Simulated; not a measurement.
# Random alloy of the polar orthorhombic (Pca2_1) HfO2 with Si on Hf sites line, x = 0.0312 (96 atoms): from LDA to hybrid functionals, part 2 of 3

Aim: see how levels and forces of random alloy of the polar orthorhombic (Pca2_1) HfO2 with Si on Hf sites line, x = 0.0312 (96 atoms) change from semilocal to hybrid functionals, and at what cost.

Kohn-Sham DFT, PBE, PAW (set soft_2), plane waves.

The cell: 31 Hf, 64 O and 1 Si. The host structure and its lattice constant were typed by rule, without a check against the phase diagram. The Brillouin zone is sampled at Γ only, in a cell whose shortest periodic width is 10 Å. The levels lack spin–orbit coupling.

So far. Step 2 (Plane-wave single point): The r.m.s. force component of 0.57 eV/Å and the pressure of 4.0 GPa set the scale for the differences below.

## (3) Functional HSE06

HSE06 mixes in a quarter of exact exchange at short range, which counters self-interaction, at a higher cost.

This step: Kohn-Sham DFT, HSE06, PAW (set soft_2), plane waves.

File input.yaml:

```yaml
crystal:
  lattice:
    - [10.51713, 0.0, 0.0]
    - [0.0, 10.07808, 0.0]
    - [0.0, 0.0, 10.13795]
  atoms:
    [... the 96 atom lines of step 2 ...]
kpoints:
  mp_grid: { grid: [1, 1, 1] }
hamiltonian:
  xc: hse06
scf:
  occupations: { method: gaussian, width: 0.05 }
output:
  forces: true
  stress: true
  populations: true
  dos:
    method: { smearing: { sigma: 0.08 } }
    de: 0.1
    projected: { site_lists: { Hf: [Hf], O: [O], Si: [Si] } }
  eigenvalues: true
```

On the command line:

```bash
> dft run input.yaml --threads 4 --pin off --max-ram 8192MiB --backend cpu --events-out ev --progress --plain --runs-dir out
```

What it wrote:

```text
Warning: output.stress: scf.convergence.dr2_threshold = 1e-7 eV (the SCF's general default) is looser than the 1.6e-9 eV advised for a printed stress (1e-10 eV for each atom of the cell: 96, of which 16 are counted). What an SCF threshold leaves in a stress goes as its square root, and in the free energy as the threshold itself, and one threshold admits the most on a small cell: [...]
Warning: output.stress: scf.exx.energy_threshold = 1e-6 eV is looser than the 1.6e-7 eV advised for a stress under a hybrid functional (1e-8 eV for each atom of the cell: 96, of which 16 are counted). Every SCF of the exchange loop can meet its threshold on dr2 while the loop round them stops early: [...]
exact exchange: scf.exx.singularity resolves to wigner_seitz, which cuts the screened interaction at the faces of the exchange supercell's Wigner-Seitz cell, so that each pair interacts once, at the shortest of its separations (the periodic images that this leaves out come, [...]
[...]
Crystal: 96 atoms, lattice volume = 1074.546 Å³
Basis set: ecut = 420 eV, 20999 PW (Γ), exchange–correlation on 144×144×144 points (8 copies of the dense FFT grid, shifted against one another)
Bands: 717, of which v1, the nominal top of the filled ones, is band 597 counted from 1 (596 counted from 0)
Symmetry: 1 space group operations
[...]
k-points: 1
[...]
SCF iter   1: F=—  HF=-524477.467692 eV  |F-HF|=—  |Δ(HF+E_count)|=         —  Δρ=4.53e-3  dr2=3.68e-1  ethr=1.77e-3  ⟨swp⟩=6.0  Hψ=2840  notcnv=0
[...]
SCF iter   3: F=—  HF=-524477.419010 eV  |F-HF|=—  |Δ(HF+E_count)|=   7.24e-2  Δρ=1.50e-3  dr2=1.11e-2  ethr=7.78e-7  ⟨swp⟩=5.0  Hψ=3885  notcnv=0  defer=3
eigensolver tolerance schedule calibrated: the retry pair's looser diagonalisation under-reported the residual by θ = 0.16 (0.10/decade); ethr = c·dr2/N_el runs at the constant in force after the calibration composes with the one it found (an armed cap, an earlier calibration), c = 9.3e-2
SCF iter   4: F=—  HF=-524477.422103 eV  |F-HF|=—  |Δ(HF+E_count)|=   3.09e-3  Δρ=7.03e-4  dr2=3.85e-3  ethr=7.78e-7  ⟨swp⟩=6.0  Hψ=1544  notcnv=0  defer=1
SCF iter   5: F=-524477.422371 eV  HF=-524477.422523 eV  |F-HF|=1.52e-4  |Δ(HF+E_count)|=   4.20e-4  Δρ=2.28e-4  dr2=4.34e-4  ethr=3.01e-7  ⟨swp⟩=6.0  Hψ=1537  notcnv=0  defer=1
SCF 1 stopped early in 5 iterations: F = -524477.422371 eV  dr2 = 4.34e-4
[...]
Exchange kernel: α = 0.2500, screened, ω = 0.2079 Å⁻¹, Wigner–Seitz truncation, v(0) = 916.9897 eV·Å³, q-mesh 1×1×1, nearest image of the exchange supercell L = 10.08 Å, pair-density grid 54×50×50, without the augmentation charges, whose exchange is taken in its separable form (sized by the pseudopotential files, [...]
Frozen-core exchange: fock
SCF iter   1: F=—  HF=-524484.047874 eV  |F-HF|=—  |Δ(HF+E_count)|=         —  Δρ=1.12e-2  dr2=1.49e0  ethr=3.63e-7  ⟨swp⟩=7.0  Hψ=3825  notcnv=0
[...]
SCF iter   7: F=—  HF=-524482.833063 eV  |F-HF|=—  |Δ(HF+E_count)|=   6.83e-3  Δρ=2.28e-4  dr2=6.47e-4  ethr=1.56e-8  ⟨swp⟩=5.0  Hψ=2663  notcnv=0
SCF iter   8: F=-524482.832838 eV  HF=-524482.832861 eV  |F-HF|=2.25e-5  |Δ(HF+E_count)|=   2.02e-4  Δρ=3.96e-5  dr2=3.61e-5  ethr=1.56e-8  ⟨swp⟩=4.0  Hψ=1732  notcnv=0
SCF 2 stopped early in 8 iterations: F = -524482.832838 eV  dr2 = 3.61e-5
  Residual-converged pass: ⟨swp⟩=4.0  Hψ=2089  notcnv=0  max |occ|·‖R‖ = 4.8e-6 eV (tolerance 6.7e-6 eV)  dr2=3.66e-5  dr2_onsite=1.71e-6  max |Δocc| = 0.0e0
[...]
hybrid outer 1: dexx = +6.106e-1 eV, tail = 1.57e-2 eV
[...]
Frozen-core exchange: fock
SCF iter   1: F=—  HF=-524482.803657 eV  |F-HF|=—  |Δ(HF+E_count)|=         —  Δρ=1.35e-4  dr2=1.12e-4  ethr=6.57e-6  ⟨swp⟩=9.0  Hψ=1469  notcnv=0
[...]
SCF iter   8: F=—  HF=-524482.803809 eV  |F-HF|=—  |Δ(HF+E_count)|=   1.70e-7  Δρ=1.44e-6  dr2=2.09e-8  ethr=1.01e-11 (applied; sched 1.00e-12)  ⟨swp⟩=4.0  Hψ=1508  notcnv=0
SCF iter   9: F=-524482.803809 eV  HF=-524482.803809 eV  |F-HF|=3.49e-10  |Δ(HF+E_count)|=   6.87e-9  Δρ=3.80e-7  dr2=8.79e-10  ethr=7.99e-12 (applied; sched 1.00e-12)  ⟨swp⟩=7.0  Hψ=1320  notcnv=0
SCF 3 converged in 9 iterations: F = -524482.803809 eV  dr2 = 8.79e-10
[...]
hybrid outer 2: dexx = +6.760e-5 eV, tail = 1.81e-6 eV, Δε = 9.18e-3 eV (about 2.42e-4 eV left of the loop's levels), ΔF = 9.00e-3 eV/Å (tail 1.80e-3)
[...]
Frozen-core exchange: fock
SCF iter   1: F=—  HF=-524482.803802 eV  |F-HF|=—  |Δ(HF+E_count)|=         —  Δρ=3.85e-6  dr2=1.26e-7  ethr=7.59e-10  ⟨swp⟩=20.0  Hψ=2143  notcnv=3
[...]
SCF iter   3: F=-524482.803802 eV  HF=-524482.803802 eV  |F-HF|=3.73e-9  |Δ(HF+E_count)|=   4.53e-8  Δρ=5.84e-7  dr2=3.45e-9  ethr=8.57e-12 (applied; sched 1.00e-12)  ⟨swp⟩=3.0  Hψ=1371  notcnv=0
SCF 4 converged in 3 iterations: F = -524482.803802 eV  dr2 = 3.45e-9
[...]
hybrid SCF converged: 3 outer / 20 inner (+5 warm-up), last move |dexx| = 5.03e-8 eV, tail = 1.54e-8 eV
Stability not checked: this state was not tested for a lower state beside it, because the functional holds exact exchange (a hybrid, or Hartree-Fock), whose exchange loop this test does not read (fock_operator; see scf.lower_state_search)
Free energy (F): -524482.803802 eV
Frozen-core exchange: fock
[...]
Internal energy: -524482.803802 eV  (E = F + TS)
E sigma→0 (E₀):  -524482.803802 eV
Fermi energy:    15.589236 eV
[...]
Σ components = -524482.803802   (vs F -524482.803802, Δ=0.00e0)
--- Forces (eV/Å), atoms counted from 1 ---
  atom   1  Hf    -0.90893992     0.54724078     0.06657559
  atom   2  Hf     0.46945733    -0.83693804     1.58267518
  atom   3  Hf    -0.34511316     0.60756686    -0.82557108
  atom   4  Hf     0.38588463    -0.25976374     1.62699570
[...]
atom  96  O      0.16170511     0.09195918    -0.11802432
  max |Σ_I F_I| component: 1.56e-4 eV/Å
--- Stress (GPa, compression-positive) ---
       -2.175427       0.163797      -0.049118
        0.163797      -2.265722       0.688224
       -0.049118       0.688224      -1.459426
  P = ⅓ Tr σ = -1.9669 GPa (-19.669 kbar)
--- Band table (eV) ---
[...]
--- Löwdin populations: 96 sites ---
  site symbol       q [e]
     0     Hf     24.4182
     1     Hf     24.4259
     2     Hf     24.4202
[...]
95      O      6.7420
  spilling = 0.002900 (of n_electrons = 1194.000000)
```

Elapsed: 15 min, on 4 threads of Arm Neoverse V1, shared host; peak memory 5.7 GiB; 57 min of CPU time.

The program notes that the exchange threshold is loose for the stress and the SCF threshold is loose for the stress.

Forces differ from the reference by 68 meV/Å r.m.s., 12 % of their size; the pressure by -6.0 GPa and the gap by +1.5 eV. It took 15 min and 25 cycles; the reference's time can't be set against it, since the two runs asked for unlike analyses.

The run gave:

* free energy: -524482.8038 eV
* free energy per atom: -5463.3625 eV/atom
* SCF cycles: 25
* pressure: -1.967 GPa
* r.m.s. force component: 0.6055 eV/Å
* longest force: 3.481 eV/Å
* Fermi energy: 15.59 eV
* gap (highest filled to lowest empty level): 4.055 eV
* spilling of the projection: 0.0029

Length of the force by element and coordination:

| element | coordination | atoms | mean length of the force (eV/Å) | spread | least | most |
| --- | --- | --- | --- | --- | --- | --- |
| Hf | all | 31 | 1.07 | 0.448 | 0.298 | 1.85 |
| O | all | 64 | 0.741 | 0.611 | 0.105 | 3.48 |
| O | 3 | 34 | 0.750 | 0.637 | 0.105 | 3.48 |
| O | 4 | 30 | 0.730 | 0.580 | 0.220 | 2.99 |
| Si | all | 1 | 2.24 | 0 | 2.24 | 2.24 |

Löwdin charges by element and coordination (they lack the spilled electrons, 0.036 e an atom on average):

| element | coordination | atoms | mean charge (e) | spread | least | most |
| --- | --- | --- | --- | --- | --- | --- |
| Hf | all | 31 | 1.58 | 0.0084 | 1.56 | 1.60 |
| O | all | 64 | -0.734 | 0.009 | -0.755 | -0.708 |
| O | 3 | 34 | -0.734 | 0.0091 | -0.755 | -0.720 |
| O | 4 | 30 | -0.735 | 0.0088 | -0.748 | -0.708 |
| Si | all | 1 | 1.48 | 0 | 1.48 | 1.48 |

States in the cell by windows of 1 eV, zero at the Fermi level; the larger projections on atomic orbitals stand beside the total:

| from (eV) | to (eV) | total | O p | Hf d | Hf f |
| --- | --- | --- | --- | --- | --- |
| -18 | -16 | 0.0 | 0.0 | 0.0 | 0.0 |
| -16 | -15 | 241.9 | 0.6 | 0.1 | 240.8 |
| -15 | -14 | 192.1 | 0.4 | 0.1 | 191.0 |
| -14 | -10 | 0.0 | 0.0 | 0.0 | 0.0 |
| -10 | -9 | 2.0 | 1.1 | 0.2 | 0.0 |
| -9 | -8 | 2.6 | 1.8 | 0.6 | 0.0 |
| -8 | -7 | 33.1 | 23.7 | 6.8 | 0.1 |
| -7 | -6 | 79.7 | 58.0 | 17.7 | 0.1 |
| -6 | -5 | 58.2 | 46.3 | 7.8 | 0.2 |
| -5 | -4 | 70.3 | 60.0 | 7.1 | 0.2 |
| -4 | -3 | 79.0 | 70.3 | 6.0 | 0.2 |
| -3 | -2 | 58.5 | 55.0 | 2.2 | 0.1 |
| -2 | -1 | 0.6 | 0.5 | 0.0 | 0.0 |
| -1 | 1 | 0.0 | 0.0 | 0.0 | 0.0 |
| 1 | 2 | 0.7 | 0.2 | 0.1 | 0.0 |
| 2 | 3 | 1.3 | 0.4 | 0.2 | 0.0 |
| 3 | 4 | 3.7 | 0.3 | 3.2 | 0.0 |
| 4 | 5 | 49.7 | 4.0 | 43.0 | 0.0 |

The curve was stored every 0.10 eV, coarse against its broadening of 0.08 eV, so these counts are rough.

Between -26 and -18 eV lie 128 more states.

The stored curve holds about 946 of the 1194 electrons; the rest, give or take the few that broadening carries across the Fermi level, lie in deeper levels below its range.

The levels nearest the highest filled one (over half full), pooled over k-points and spins:

| level less the highest filled one (eV) | occupation |
| --- | --- |
| -0.322 | 2 |
| -0.221 | 2 |
| -0.213 | 2 |
| -0.136 | 2 |
| -0.103 | 2 |
| 0 | 2 |
| 4.05 | 0 |
| 5.99 | 0 |
| 6.01 | 0 |
| 6.06 | 0 |
| 6.13 | 0 |
| 6.15 | 0 |

## (4) Functional r2SCAN (500 eV)

The meta-GGA r2SCAN uses the kinetic energy density as well as the density and its gradient. Besides, the cutoff goes from 420 to 500 eV.

This step: Kohn-Sham DFT, r2SCAN, PAW (set soft_2), plane waves.

input.yaml: that of step 3 with these lines changed.

```diff
@@ -10,3 +10,3 @@
 hamiltonian:
-  xc: hse06
+  xc: r2scan
 scf:
```

What it wrote:

```text
[...]
Crystal: 96 atoms, lattice volume = 1074.546 Å³
Basis set: ecut = 500 eV, 27339 PW (Γ), exchange–correlation on 320×300×300 points (64 copies of the dense FFT grid, shifted against one another)
Bands: 717, of which v1, the nominal top of the filled ones, is band 597 counted from 1 (596 counted from 0)
Symmetry: 1 space group operations
[...]
k-points: 1
[...]
SCF iter   1: F=—  HF=-524939.454679 eV  |F-HF|=—  |Δ(HF+E_count)|=         —  Δρ=1.20e-2  dr2=1.58e0  dr2_τ=6.64e0  ethr=1.77e-3  ⟨swp⟩=5.0  Hψ=2160  notcnv=0  defer=89
[...]
SCF iter   9: F=—  HF=-524940.919234 eV  |F-HF|=—  |Δ(HF+E_count)|=   2.91e-7  Δρ=4.28e-6  dr2=1.64e-7  dr2_τ=2.52e-8  ethr=1.20e-10  ⟨swp⟩=2.0  Hψ=1198  notcnv=0  defer=116
SCF iter  10: F=-524940.919234 eV  HF=-524940.919234 eV  |F-HF|=3.92e-8  |Δ(HF+E_count)|=   1.48e-8  Δρ=2.10e-6  dr2=3.88e-8  dr2_τ=7.34e-9  ethr=8.38e-12  ⟨swp⟩=10.0  Hψ=3322  notcnv=0
SCF 1 converged in 10 iterations: F = -524940.919234 eV  dr2 = 3.88e-8
[...]
SCF converged after 10 iterations
Free energy (F): -524940.919234 eV
[...]
Internal energy: -524940.919234 eV  (E = F + TS)
E sigma→0 (E₀):  -524940.919234 eV
Fermi energy:    15.827261 eV
[...]
Σ components = -524940.919234   (vs F -524940.919234, Δ=0.00e0)
--- Forces (eV/Å), atoms counted from 1 ---
  atom   1  Hf    -0.92086635     0.55505875     0.02617101
  atom   2  Hf     0.48289934    -0.85405687     1.51401373
  atom   3  Hf    -0.36811812     0.56461163    -0.85194216
  atom   4  Hf     0.40833887    -0.22591053     1.55399699
[...]
atom  96  O      0.17732126     0.04368144    -0.09724251
  max |Σ_I F_I| component: 1.75e-4 eV/Å
--- Stress (GPa, compression-positive) ---
       -1.921858       0.161628      -0.033920
        0.161629      -2.193659       0.684037
       -0.033920       0.684037      -1.342474
  P = ⅓ Tr σ = -1.8193 GPa (-18.193 kbar)
--- Band table (eV) ---
[...]
--- Löwdin populations: 96 sites ---
  site symbol       q [e]
     0     Hf     24.4696
     1     Hf     24.4775
     2     Hf     24.4723
[...]
95      O      6.7211
  spilling = 0.002693 (of n_electrons = 1194.000000)
```

It took 82 s on 4 threads; peak memory 3.7 GiB; 5.3 min of CPU time.

Forces differ from the reference by 37 meV/Å r.m.s., 6.6 % of their size; the pressure by -5.8 GPa and the gap by +0.54 eV. It took 82 s and 10 cycles; the reference's time can't be set against it, since the two runs asked for unlike analyses.

## (5) Functional LDA

LDA has no gradient correction and tends to overbind.

This step: Kohn-Sham DFT, LDA, PAW (set soft_2), plane waves.

input.yaml: that of step 4 with these lines changed.

```diff
@@ -10,3 +10,3 @@
 hamiltonian:
-  xc: r2scan
+  xc: lda
 scf:
```

What it wrote:

```text
[...]
Crystal: 96 atoms, lattice volume = 1074.546 Å³
Basis set: ecut = 420 eV, 20999 PW (Γ)
Bands: 717, of which v1, the nominal top of the filled ones, is band 597 counted from 1 (596 counted from 0)
Symmetry: 1 space group operations
[...]
k-points: 1
[...]
SCF iter   1: F=—  HF=-516103.003748 eV  |F-HF|=—  |Δ(HF+E_count)|=         —  Δρ=1.99e-2  dr2=4.07e0  ethr=1.77e-3  ⟨swp⟩=5.0  Hψ=2151  notcnv=0  defer=79
[...]
SCF iter   9: F=—  HF=-516101.975141 eV  |F-HF|=—  |Δ(HF+E_count)|=   3.67e-8  Δρ=8.17e-6  dr2=6.17e-7  ethr=1.22e-10  ⟨swp⟩=2.0  Hψ=1173  notcnv=0  defer=116
SCF iter  10: F=-516101.975141 eV  HF=-516101.975141 eV  |F-HF|=8.32e-9  |Δ(HF+E_count)|=   1.13e-7  Δρ=1.95e-6  dr2=3.46e-8  ethr=8.38e-12  ⟨swp⟩=9.0  Hψ=3821  notcnv=0
SCF 1 converged in 10 iterations: F = -516101.975141 eV  dr2 = 3.46e-8
[...]
SCF converged after 10 iterations
Free energy (F): -516101.975141 eV
[...]
Internal energy: -516101.975141 eV  (E = F + TS)
E sigma→0 (E₀):  -516101.975141 eV
Fermi energy:    15.492432 eV
[...]
Σ components = -516101.975141   (vs F -516101.975141, Δ=0.00e0)
--- Forces (eV/Å), atoms counted from 1 ---
  atom   1  Hf    -0.77851906     0.53212390    -0.01176852
  atom   2  Hf     0.37796845    -0.80693440     1.37339442
  atom   3  Hf    -0.25997709     0.51575144    -0.80418999
  atom   4  Hf     0.31575642    -0.18973355     1.40606589
[...]
atom  96  O      0.19705943     0.11229252    -0.04439098
  max |Σ_I F_I| component: 1.86e-4 eV/Å
--- Stress (GPa, compression-positive) ---
      -10.046527       0.146914      -0.030795
        0.146914     -10.458285       0.637357
       -0.030795       0.637357      -9.520454
  P = ⅓ Tr σ = -10.0084 GPa (-100.084 kbar)
--- Band table (eV) ---
[...]
--- Löwdin populations: 96 sites ---
  site symbol       q [e]
     0     Hf     24.6222
     1     Hf     24.6304
     2     Hf     24.6248
[...]
95      O      6.6450
  spilling = 0.002650 (of n_electrons = 1194.000000)
```

It took 45 s on 4 threads; peak memory 2 GiB; 2.9 min of CPU time.

Forces differ from the reference by 67 meV/Å r.m.s., 12 % of their size; the pressure by -14 GPa and the gap by -0.091 eV.

## (6) Functional PBEsol

PBEsol restores the gradient expansion of exchange for slowly varying densities and usually gives shorter bonds in solids than PBE.

This step: Kohn-Sham DFT, PBEsol, PAW (set soft_2), plane waves.

input.yaml: that of step 5 with these lines changed.

```diff
@@ -10,3 +10,3 @@
 hamiltonian:
-  xc: lda
+  xc: pbesol
 scf:
```

What it wrote:

```text
[...]
Crystal: 96 atoms, lattice volume = 1074.546 Å³
Basis set: ecut = 420 eV, 20999 PW (Γ), exchange–correlation on 144×144×144 points (8 copies of the dense FFT grid, shifted against one another)
Bands: 717, of which v1, the nominal top of the filled ones, is band 597 counted from 1 (596 counted from 0)
Symmetry: 1 space group operations
[...]
k-points: 1
[...]
SCF iter   1: F=—  HF=-520223.211698 eV  |F-HF|=—  |Δ(HF+E_count)|=         —  Δρ=1.79e-2  dr2=3.04e0  ethr=1.77e-3  ⟨swp⟩=5.0  Hψ=2150  notcnv=0  defer=79
[...]
SCF iter   9: F=—  HF=-520222.447518 eV  |F-HF|=—  |Δ(HF+E_count)|=   3.24e-7  Δρ=7.24e-6  dr2=4.76e-7  ethr=9.88e-11  ⟨swp⟩=2.0  Hψ=1191  notcnv=0  defer=116
SCF iter  10: F=-520222.447518 eV  HF=-520222.447518 eV  |F-HF|=2.04e-9  |Δ(HF+E_count)|=   5.38e-8  Δρ=2.00e-6  dr2=3.82e-8  ethr=8.38e-12  ⟨swp⟩=11.0  Hψ=3573  notcnv=0
SCF 1 converged in 10 iterations: F = -520222.447518 eV  dr2 = 3.82e-8
[...]
SCF converged after 10 iterations
Free energy (F): -520222.447518 eV
[...]
Internal energy: -520222.447518 eV  (E = F + TS)
E sigma→0 (E₀):  -520222.447518 eV
Fermi energy:    15.773305 eV
[...]
Σ components = -520222.447518   (vs F -520222.447518, Δ=0.00e0)
--- Forces (eV/Å), atoms counted from 1 ---
  atom   1  Hf    -0.83449864     0.54132020    -0.01037839
  atom   2  Hf     0.40457029    -0.85140034     1.39697104
  atom   3  Hf    -0.30901734     0.49601137    -0.83491200
  atom   4  Hf     0.35140457    -0.17782862     1.42462212
[...]
atom  96  O      0.16836426     0.05808459    -0.03932759
  max |Σ_I F_I| component: 3.55e-4 eV/Å
--- Stress (GPa, compression-positive) ---
       -3.751839       0.156472      -0.024107
        0.156472      -3.993278       0.660677
       -0.024107       0.660677      -3.252665
  P = ⅓ Tr σ = -3.6659 GPa (-36.659 kbar)
--- Band table (eV) ---
[...]
--- Löwdin populations: 96 sites ---
  site symbol       q [e]
     0     Hf     24.5979
     1     Hf     24.6059
     2     Hf     24.6005
[...]
95      O      6.6568
  spilling = 0.002671 (of n_electrons = 1194.000000)
```

The job ended after 47 s (4 threads; peak memory 2.1 GiB; 3 min of CPU time).

Forces differ from the reference by 36 meV/Å r.m.s., 6.3 % of their size; the pressure by -7.7 GPa and the gap by -0.024 eV.

[end of part 2 of 3]

[Logs are printed without paths, hosts, clocks, repeated set-up lines and the standing remarks that a program may print on its own settings, such as how far it seeks lower states.]

[Hosts, paths, dates, database ids (printed as entryN), source tags and the programs' standing remarks are cut or masked in the printed files.]
